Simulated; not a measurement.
# Simulated STM of Ag(100)-(2x1)-Sn, bridge site, part 3 of 3

Wanted: filled- and empty-state images of Ag(100)-(2x1)-Sn, bridge site.

Plane-wave DFT, PBE-D3(BJ), built-in PAW (the session's first sound run).

So far, work function, upper face (eV): step 2 (relaxing the slab) 4.16; step 3 (images and spectra) 4.13.

## 4. Another functional: hamiltonian.xc = "r2scan"

This step: plane-wave DFT, r2SCAN, built-in PAW; Tersoff-Hamann images, but for the change named below.

The geometry is kept and the functional is r2SCAN; other changes against the main runs: but for the change named below files, cutoff 420 → 500 and no dispersion term, which doesn't act on the electrons.

Contents of input.yaml:

```yaml
crystal:
  lattice:
    - [5.7841334701, 0.0, 0.0]
    - [0.0, 2.8920667351, 0.0]
    - [0.0, 0.0, 25.6444245356]
  atoms:
    - { symbol: Ag, position: [0.25, 0.5, 0.3314560632] }
    - { symbol: Ag, position: [0.75, 0.5, 0.3314560632] }
    - { symbol: Ag, position: [0.0, 0.0, 0.4112004925] }
    - { symbol: Ag, position: [0.5, 0.0, 0.4112004925] }
    - { symbol: Ag, position: [0.25, 0.5, 0.4911243162] }
    - { symbol: Ag, position: [0.75, 0.5, 0.4906976524] }
    - { symbol: Ag, position: [-0.0067213595, 0.0, 0.571370662] }
    - { symbol: Ag, position: [0.5067213595, 0.0, 0.571370662] }
    - { symbol: Sn, position: [0.25, 0.0, 0.6632856822] }
kpoints:
  mp_grid: { grid: [10, 20, 1] }
hamiltonian:
  xc: r2scan
scf:
  occupations: { method: fermi_dirac, width: 0.05 }
  convergence: { dr2_threshold: 1.0e-09 }
  n_extra_bands: 20
efield:
  axis: 3
  dipole_correction: true
  ramp_position: 0.97
  ramp_width: 0.06
output:
  band_densities: [{ e_range: [-0.7, 0] }, { e_range: [0, 0.7] }]
  write_potential: true
  write_density: true
  volumetric_format: npy
```

The run is started by

```bash
> dft run input.yaml --threads 4 --pin off --max-ram 6144MiB --backend cpu --events-out ev --progress --plain --runs-dir out
```

Numbers of over 12 decimals in the logs are rounded to 6 here.

What it wrote:

```text
[...]
Crystal: 9 atoms, lattice volume = 428.982 Å³
Basis set: ecut = 500 eV, 10919 PW (Γ), exchange–correlation on 180×96×768 points (64 copies of the dense FFT grid, shifted against one another)
Bands: 103, of which v1, the nominal top of the filled ones, is band 83 counted from 1 (82 counted from 0)
Symmetry: 4 space group operations
[...]
k-points: 66 of 200
[...]
SCF iter   1: F=—  HF=-66868.012286 eV  |F-HF|=—  |Δ(HF+E_count)|=         —  Δρ=6.35e-3  dr2=2.01e-1  dr2_τ=6.69e-3  ethr=1.77e-3  p=0.007 e·Å  D=2.90e-3 V/Å  ΔV_dip=-0.07 eV  dr2_dipole=2.21e-2  V_vac-E_F(+/−)=4.23/4.31 eV  ⟨swp⟩=7.0  Hψ=28302  notcnv=0  defer=443
[...]
SCF iter  14: F=-66868.001455 eV  HF=-66868.001455 eV  |F-HF|=5.82e-11  |Δ(HF+E_count)|=  1.46e-11  Δρ=6.67e-8  dr2=2.35e-10  dr2_τ=1.11e-12  ethr=1.00e-12  p=-0.004 e·Å  D=-1.68e-3 V/Å  ΔV_dip=0.04 eV  dr2_dipole=1.23e-13  V_vac-E_F(+/−)=4.28/4.24 eV  ⟨swp⟩=5.1  Hψ=18042  notcnv=0
SCF 1 converged in 14 iterations: F = -66868.001455 eV  dr2 = 2.35e-10
[...]
SCF converged after 14 iterations
an eigenvalue changed by more than its tolerance at an iteration that met the thresholds in force, so the SCF went on 2 times, its first undamped step at iteration 11: the last check found none over its tolerance
Free energy (F): -66868.001455 eV
[...]
Internal energy: -66867.978983 eV  (E = F + TS)
E sigma→0 (E₀):  -66867.990219 eV
Entropy (-TS):   -0.022472 eV (-2.497 meV/atom)
Fermi energy:    3.563466 eV
Dipole field:    D = -0.001681 V/Å  (p = -0.003986 e·Å, saw-weighted, corrected)
Work function:   Φ+ = 4.2842 eV   Φ− = 4.2410 eV
[...]
--- Band table (eV; the first three rows and the last of 66) ---
  k-point 0: bands = [... 79 lower, 0.2928, 0.6527, 2.2847, 2.5832, 3.0333, 3.0944, 3.5119, 3.7701, ... 16 higher]
  k-point 1: bands = [... 79 lower, 0.2959, 0.7716, 2.3704, 2.6307, 3.1073, 3.1638, 3.6007, 3.8675, ... 16 higher]
  k-point 2: bands = [... 79 lower, 0.3142, 1.0094, 2.6019, 2.7641, 3.3127, 3.3550, 3.8573, 4.1488, ... 16 higher]
  k-point 65: bands = [... 79 lower, 4.1708, 4.2439, 4.2458, 4.3512, 5.0518, 5.2081, 5.3854, 5.7465, ... 16 higher]
--- Band densities, each state counted as filled ---
  window                                       electrons  max residual (eV)  cut levels
  e_range: [-0.7, 0]                            1.920000             1.3e-6           0
  e_range: [0, 0.7]                             2.030000             5.8e-5           0
```

Elapsed: 10 min, on 4 threads of Arm Neoverse N1, shared host; peak memory 4.6 GiB.

This step gave:

- energy at zero smearing: -66867.9902 eV
- work function, upper face: 4.284 eV
- work function, lower face: 4.241 eV
- dipole along the normal: -0.003986 e·Å
- decay constant at -0.7 V: 1.190 Å⁻¹
- decay constant at +0.7 V: 1.139 Å⁻¹
- step between the vacuum levels: 0.04312 eV

Tip height over the top atom over a1 and a2. Constant current at the density 1.735e-04 e/Å^3, sample bias -0.7 V.

Values in Å, 12 rows by 16 columns, each cell a mean:
```
3.01 3.13 3.23 3.28 3.29 3.26 3.20 3.07 2.92 2.68 2.44 2.22 2.20 2.39 2.66 2.86
3.00 3.13 3.23 3.28 3.29 3.26 3.19 3.06 2.91 2.67 2.43 2.21 2.19 2.38 2.65 2.86
2.98 3.11 3.21 3.27 3.28 3.25 3.18 3.05 2.90 2.66 2.42 2.20 2.17 2.36 2.64 2.84
2.97 3.10 3.20 3.25 3.26 3.23 3.16 3.04 2.88 2.65 2.40 2.18 2.16 2.35 2.62 2.83
2.96 3.09 3.19 3.24 3.25 3.22 3.15 3.02 2.87 2.63 2.39 2.16 2.14 2.33 2.61 2.82
2.95 3.08 3.19 3.24 3.25 3.22 3.15 3.02 2.87 2.63 2.38 2.16 2.13 2.33 2.60 2.81
2.96 3.09 3.19 3.24 3.25 3.22 3.15 3.02 2.87 2.63 2.38 2.16 2.14 2.33 2.60 2.81
2.96 3.09 3.20 3.25 3.26 3.23 3.16 3.03 2.88 2.64 2.40 2.17 2.15 2.34 2.61 2.82
2.98 3.11 3.21 3.26 3.27 3.24 3.17 3.04 2.89 2.65 2.41 2.19 2.16 2.36 2.63 2.84
2.99 3.12 3.22 3.27 3.28 3.25 3.18 3.06 2.90 2.67 2.43 2.20 2.18 2.37 2.64 2.85
3.00 3.13 3.23 3.28 3.29 3.26 3.19 3.07 2.92 2.68 2.44 2.22 2.19 2.39 2.66 2.86
3.01 3.13 3.24 3.29 3.30 3.27 3.20 3.07 2.92 2.69 2.45 2.22 2.20 2.39 2.66 2.87
```
Columns: a1 from 0 to 0.978; rows upwards: a2 from 0 to 0.958.

Tip height over the top atom over a1 and a2. Constant current at the density 1.901e-04 e/Å^3, sample bias +0.7 V.

Ten even steps from '_' (2.15 Å) to '@' (3.32 Å):
```
##%%%%@@@@@@@@@@@@@@%%##**++--::......::==++**
##%%%%@@@@@@@@@@@@@@%%##**++--::..__..::==++**
##%%%%@@@@@@@@@@@@%%%%##**++--::..__..::==++**
##%%%%@@@@@@@@@@@@%%%%##**++--::..__..::==++**
####%%@@@@@@@@@@@@%%%%##**==--::..__..::--++**
**##%%@@@@@@@@@@@@%%####**==--::____..::--++**
**##%%%%@@@@@@@@@@%%##**++==--..____..::--++**
**##%%%%@@@@@@@@%%%%##**++==--..______::--==**
**##%%%%@@@@@@@@%%%%##**++==--..______..--==++
**##%%%%%%@@@@@@%%%%##**++==::..______..--==++
**##%%%%%%@@@@%%%%%%##**++==::..______..--==++
**####%%%%@@@@%%%%%%##**++==::..______..--==++
**##%%%%%%@@@@%%%%%%##**++==::..______..--==++
**##%%%%%%@@@@@@%%%%##**++==::..______..--==++
**##%%%%@@@@@@@@%%%%##**++==--..______..--==++
**##%%%%@@@@@@@@%%%%##**++==--..______::--==**
**##%%%%@@@@@@@@@@%%##**++==--..____..::--++**
**##%%@@@@@@@@@@@@%%####**==--::____..::--++**
####%%@@@@@@@@@@@@%%%%##**==--::..__..::--++**
##%%%%@@@@@@@@@@@@%%%%##**++--::..__..::==++**
##%%%%@@@@@@@@@@@@%%%%##**++--::..__..::==++**
##%%%%@@@@@@@@@@@@@@%%##**++--::..__..::==++**
##%%%%@@@@@@@@@@@@@@%%##**++--::......::==++**
##%%%%@@@@@@@@@@@@@@%%##**++--::......::==++**
```
Columns: a1 from 0 to 0.978; rows upwards: a2 from 0 to 0.958.

The work function comes to 4.28 eV, +0.15 eV from the first level.

## 5. Another functional: hamiltonian.xc = "rpbe"

This step: plane-wave DFT, RPBE, built-in PAW; Tersoff-Hamann images, but for the change named below.

The geometry is kept and the functional is RPBE; other changes against the main runs: but for the change named below files and no dispersion term, which doesn't act on the electrons.

Edit input.yaml of step 4 so:

```diff
@@ -18,3 +18,3 @@
 hamiltonian:
-  xc: r2scan
+  xc: rpbe
 scf:
```

What it wrote:

```text
[...]
Crystal: 9 atoms, lattice volume = 428.982 Å³
Basis set: ecut = 420 eV, 8371 PW (Γ)
Bands: 103, of which v1, the nominal top of the filled ones, is band 83 counted from 1 (82 counted from 0)
Symmetry: 4 space group operations
[...]
k-points: 66 of 200
[...]
SCF iter   1: F=—  HF=-66819.498372 eV  |F-HF|=—  |Δ(HF+E_count)|=         —  Δρ=3.27e-3  dr2=5.88e-2  ethr=1.77e-3  p=0.007 e·Å  D=2.90e-3 V/Å  ΔV_dip=-0.07 eV  dr2_dipole=3.95e-3  V_vac-E_F(+/−)=4.01/4.09 eV  ⟨swp⟩=6.9  Hψ=28233  notcnv=0  defer=458
[...]
SCF iter  10: F=-66819.496062 eV  HF=-66819.496062 eV  |F-HF|=1.31e-10  |Δ(HF+E_count)|=   1.05e-9  Δρ=2.39e-7  dr2=3.13e-10  ethr=1.00e-12  p=0.005 e·Å  D=2.29e-3 V/Å  ΔV_dip=-0.06 eV  dr2_dipole=1.10e-11  V_vac-E_F(+/−)=4.03/4.09 eV  ⟨swp⟩=14.4  Hψ=28114  notcnv=0
SCF 1 converged in 10 iterations: F = -66819.496062 eV  dr2 = 3.13e-10
[...]
SCF converged after 10 iterations
Free energy (F): -66819.496062 eV
[...]
Internal energy: -66819.472508 eV  (E = F + TS)
E sigma→0 (E₀):  -66819.484285 eV
Entropy (-TS):   -0.023554 eV (-2.617 meV/atom)
Fermi energy:    3.764382 eV
Dipole field:    D = 0.002291 V/Å  (p = 0.005431 e·Å, saw-weighted, corrected)
Work function:   Φ+ = 4.0307 eV   Φ− = 4.0894 eV
[...]
--- Band table (eV; the first three rows and the last of 66) ---
  k-point 0: bands = [... 79 lower, 0.7883, 0.9697, 2.5332, 2.8800, 3.2461, 3.3072, 3.6648, 3.9299, ... 16 higher]
  k-point 1: bands = [... 79 lower, 0.7922, 1.1078, 2.6188, 2.9268, 3.3190, 3.3759, 3.7520, 4.0245, ... 16 higher]
  k-point 2: bands = [... 79 lower, 0.8110, 1.3393, 2.8467, 3.0544, 3.5203, 3.5623, 4.0050, 4.2985, ... 16 higher]
  k-point 65: bands = [... 79 lower, 4.3427, 4.4064, 4.4198, 4.5119, 5.2132, 5.3503, 5.4870, 5.8155, ... 16 higher]
--- Band densities, each state counted as filled ---
  window                                       electrons  max residual (eV)  cut levels
  e_range: [-0.7, 0]                            2.060000             3.6e-6           0
  e_range: [0, 0.7]                             2.170000             2.4e-4           0
```

It took 3.2 min on 4 threads; peak memory 3.2 GiB; 13 min of CPU time.

This step gave:

| Property | Result |
| --- | --- |
| energy at zero smearing | -66819.4843 eV |
| work function, upper face | 4.031 eV |
| work function, lower face | 4.089 eV |
| dipole along the normal | 0.005431 e·Å |
| decay constant at -0.7 V | 1.112 Å⁻¹ |
| decay constant at +0.7 V | 1.060 Å⁻¹ |
| step between the vacuum levels | -0.05875 eV |

Tip height over the top atom over a1 and a2. Constant current at the density 2.243e-04 e/Å^3, sample bias -0.7 V.

Ten even steps from '_' (2.07 Å) to '@' (3.31 Å):
```
##%%@@@@@@@@@@@@@@%%##**==--..__..--==**
##%%@@@@@@@@@@@@@@%%##**==--..__..--==**
##%%@@@@@@@@@@@@@@%%##**==--..__..--==**
##%%%%@@@@@@@@@@%%%%##**==::..__..::==**
##%%%%@@@@@@@@@@%%%%##++==::..__..::==++
##%%%%@@@@@@@@@@%%%%##++==::..__..::==++
##%%%%@@@@@@@@@@%%%%##++==::______::==++
**##%%@@@@@@@@@@%%##**++==::______::==++
**##%%@@@@@@@@@@%%##**++==::______::==++
**##%%@@@@@@@@@@%%##**++==::______::==++
**##%%@@@@@@@@@@%%##**++==::______::==++
**##%%@@@@@@@@@@%%##**++==::______::==++
##%%%%@@@@@@@@@@%%%%##++==::______::==++
##%%%%@@@@@@@@@@%%%%##++==::..__..::==++
##%%%%@@@@@@@@@@%%%%##++==::..__..::==++
##%%%%@@@@@@@@@@%%%%##**==::..__..::==**
##%%@@@@@@@@@@@@@@%%##**==--..__..--==**
##%%@@@@@@@@@@@@@@%%##**==--..__..--==**
##%%@@@@@@@@@@@@@@%%##**==--..__..--==**
##%%@@@@@@@@@@@@@@%%##**==--..__..--==**
```
Columns: a1 from 0 to 0.95; rows upwards: a2 from 0 to 0.95.

Tip height over the top atom over a1 and a2. Constant current at the density 2.504e-04 e/Å^3, sample bias +0.7 V.

Ten even steps from '_' (2.05 Å) to '@' (3.33 Å):
```
##%%@@@@@@@@@@@@@@%%##**==--......--==**
##%%@@@@@@@@@@@@@@%%##**==--......--==**
##%%%%@@@@@@@@@@%%%%##**==--......--==**
##%%%%@@@@@@@@@@%%%%##**==--..__..--==**
##%%%%@@@@@@@@@@%%%%##++==::..__..::==++
**##%%@@@@@@@@@@%%##**++==::..__..::==++
**##%%@@@@@@@@@@%%##**++==::..__..::==++
**##%%%%@@@@@@%%%%##**++==::______::==++
**##%%%%@@@@@@%%%%##**++==::______::==++
**##%%%%@@@@@@%%%%##**++==::______::==++
**##%%%%@@@@@@%%%%##**++==::______::==++
**##%%%%@@@@@@%%%%##**++==::______::==++
**##%%@@@@@@@@@@%%##**++==::..__..::==++
**##%%@@@@@@@@@@%%##**++==::..__..::==++
##%%%%@@@@@@@@@@%%%%##++==::..__..::==++
##%%%%@@@@@@@@@@%%%%##**==--..__..--==**
##%%%%@@@@@@@@@@%%%%##**==--......--==**
##%%@@@@@@@@@@@@@@%%##**==--......--==**
##%%@@@@@@@@@@@@@@%%##**==--......--==**
##%%@@@@@@@@@@@@@@%%##**==--......--==**
```
Columns: a1 from 0 to 0.95; rows upwards: a2 from 0 to 0.95.

The work function comes to 4.03 eV, -0.10 eV from the first level.

## 6. Varying the input

This step: plane-wave DFT, PBE-D3(BJ), built-in PAW; Tersoff-Hamann images.

A run with a changed input: it repeats the earlier run that gave the images with kpoints.mp_grid.grid from [10, 20, 1] to [3, 5, 1]; its output block differs too.

Edit input.yaml of step 5 so:

```diff
@@ -16,5 +16,6 @@
 kpoints:
-  mp_grid: { grid: [10, 20, 1] }
+  mp_grid: { grid: [3, 5, 1] }
 hamiltonian:
-  xc: rpbe
+  xc: pbe
+  dispersion: d3bj
 scf:
```

What it wrote:

```text
[...]
Crystal: 9 atoms, lattice volume = 428.982 Å³
Basis set: ecut = 420 eV, 8371 PW (Γ)
Bands: 103, of which v1, the nominal top of the filled ones, is band 83 counted from 1 (82 counted from 0)
Symmetry: 4 space group operations
[...]
k-points: 6 of 15
[...]
SCF iter   1: F=—  HF=-66750.664560 eV  |F-HF|=—  |Δ(HF+E_count)|=         —  Δρ=2.97e-3  dr2=6.60e-1  ethr=1.77e-3  p=0.007 e·Å  D=2.90e-3 V/Å  ΔV_dip=-0.07 eV  dr2_dipole=2.92e-1  V_vac-E_F(+/−)=4.37/4.45 eV  ⟨swp⟩=7.0  Hψ=2547  notcnv=0  defer=32
[...]
SCF iter  12: F=-66750.626918 eV  HF=-66750.626918 eV  |F-HF|=5.82e-10  |Δ(HF+E_count)|=   2.07e-9  Δρ=2.96e-7  dr2=4.24e-10  ethr=1.00e-12  p=0.003 e·Å  D=1.15e-3 V/Å  ΔV_dip=-0.03 eV  dr2_dipole=3.81e-12  V_vac-E_F(+/−)=4.29/4.32 eV  ⟨swp⟩=13.2  Hψ=2478  notcnv=0
SCF 1 converged in 12 iterations: F = -66750.626918 eV  dr2 = 4.24e-10
[...]
SCF converged after 12 iterations
Free energy (F): -66750.626918 eV
[...]
Internal energy: -66750.600963 eV  (E = F + TS)
E sigma→0 (E₀):  -66750.613941 eV
Entropy (-TS):   -0.025954 eV (-2.884 meV/atom)
Fermi energy:    3.489890 eV
Dipole field:    D = 0.001147 V/Å  (p = 0.002719 e·Å, saw-weighted, corrected)
Work function:   Φ+ = 4.2859 eV   Φ− = 4.3153 eV
[...]
--- Band table (eV; the first three rows and the last of 6) ---
  k-point 0: bands = [... 79 lower, 0.6679, 0.8550, 2.4912, 2.9436, 3.1039, 3.1322, 3.4984, 3.7242, ... 16 higher]
  k-point 1: bands = [... 79 lower, 0.6728, 1.8624, 3.4806, 3.5383, 4.0121, 4.0474, 4.7023, 5.0640, ... 16 higher]
  k-point 2: bands = [... 79 lower, 1.9750, 3.0868, 3.8011, 5.0929, 5.2106, 5.4224, 5.8236, 5.9374, ... 16 higher]
  k-point 5: bands = [... 79 lower, 2.8543, 3.0419, 3.1661, 4.2359, 4.4476, 5.4591, 5.9082, 6.1749, ... 16 higher]
--- Band densities, each state counted as filled ---
  window                                       electrons  max residual (eV)  cut levels
  e_range: [-0.7, 0]                            3.333333             4.4e-6           0
  e_range: [0, 0.7]                             2.133333             3.7e-5           0
```

It took 19 s on 4 threads; peak memory 1.2 GiB.

| quantity | this run | earlier run | difference |
| --- | --- | --- | --- |
| work function, upper face (eV) | 4.286 | 4.133 | 0.15 |
| work function, lower face (eV) | 4.315 | 4.292 | 0.024 |
| dipole along the normal (e·Å) | 0.002719 | 0.01466 | -0.012 |
| decay constant at -0.7 V (Å⁻¹) | 1.159 | 1.136 | 0.023 |
| corrugation at -0.7 V, setpoint from 3 Å (Å) | 1.051 | 1.208 | -0.16 |
| decay constant at +0.7 V (Å⁻¹) | 1.068 | 1.084 | -0.017 |
| corrugation at +0.7 V, setpoint from 3 Å (Å) | 1.522 | 1.243 | 0.28 |

What moves beyond 0.01 in its unit (for the dipole 0.5 % and 5e-5 e·Å, for corrugations under 0.1 Å a tenth of their size): dipole along the normal (-0.0119 e·Å), corrugation at +0.7 V, setpoint from 3 Å (+0.278 Å), corrugation at -0.7 V, setpoint from 3 Å (-0.157 Å), work function, upper face (+0.153 eV) and work function, lower face (+0.0235 eV), among others.

The change shows in the results, which are not taken further.

## 7. Outcome

```yaml
work_function: 4.13 eV
filled_states_sample_bias_minus_0p2_v_setpoint_the_mean_density_at_3_a: corrugation 1.1 Å, highest over Sn
filled_states_sample_bias_minus_0p2_v_setpoint_the_mean_density_at_5_a: corrugation 0.46 Å, highest over Sn
filled_states_sample_bias_minus_0p7_v_setpoint_the_mean_density_at_3_a: corrugation 1.2 Å, highest over Sn
filled_states_sample_bias_minus_0p7_v_setpoint_the_mean_density_at_5_a: corrugation 0.50 Å, highest over Sn
filled_states_sample_bias_minus_1p5_v_setpoint_the_mean_density_at_3_a: corrugation 1.2 Å, highest over Sn
filled_states_sample_bias_minus_1p5_v_setpoint_the_mean_density_at_5_a: corrugation 0.49 Å, highest over Sn
empty_states_sample_bias_plus_0p2_v_setpoint_the_mean_density_at_3_a: corrugation 0.97 Å, highest over Sn
empty_states_sample_bias_plus_0p2_v_setpoint_the_mean_density_at_5_a: corrugation 0.47 Å, highest over Sn
empty_states_sample_bias_plus_0p7_v_setpoint_the_mean_density_at_3_a: corrugation 1.2 Å, highest over Sn
empty_states_sample_bias_plus_0p7_v_setpoint_the_mean_density_at_5_a: corrugation 0.56 Å, highest over Sn
empty_states_sample_bias_plus_1p5_v_setpoint_the_mean_density_at_3_a: corrugation 1.4 Å, highest over Sn
empty_states_sample_bias_plus_1p5_v_setpoint_the_mean_density_at_5_a: corrugation 0.51 Å, highest over Sn
```

**Reading.** The bright spots lie over Sn in the filled states and over Sn in the empty states, with corrugations from 0.46 to 1.4 Å. Between 3 and 5 Å the density falls as exp(−2κz) with κ from 1.02 to 1.17 Å⁻¹, so the current drops by a factor of 7.7 to 10 per ångström. The Tersoff-Hamann model takes an s-wave tip and leaves out forces between tip and sample. The in-plane cell was held at the value typed in, not relaxed. Spin-orbit coupling is left out, which matters for the bands of elements this heavy.

[Logs are printed without paths, hosts, clocks, repeated set-up lines and the standing remarks that a program may print on its own settings, such as how far it seeks lower states.]

[Hosts, paths, dates, database ids (printed as entryN), source tags and the programs' standing remarks are cut or masked in the printed files.]
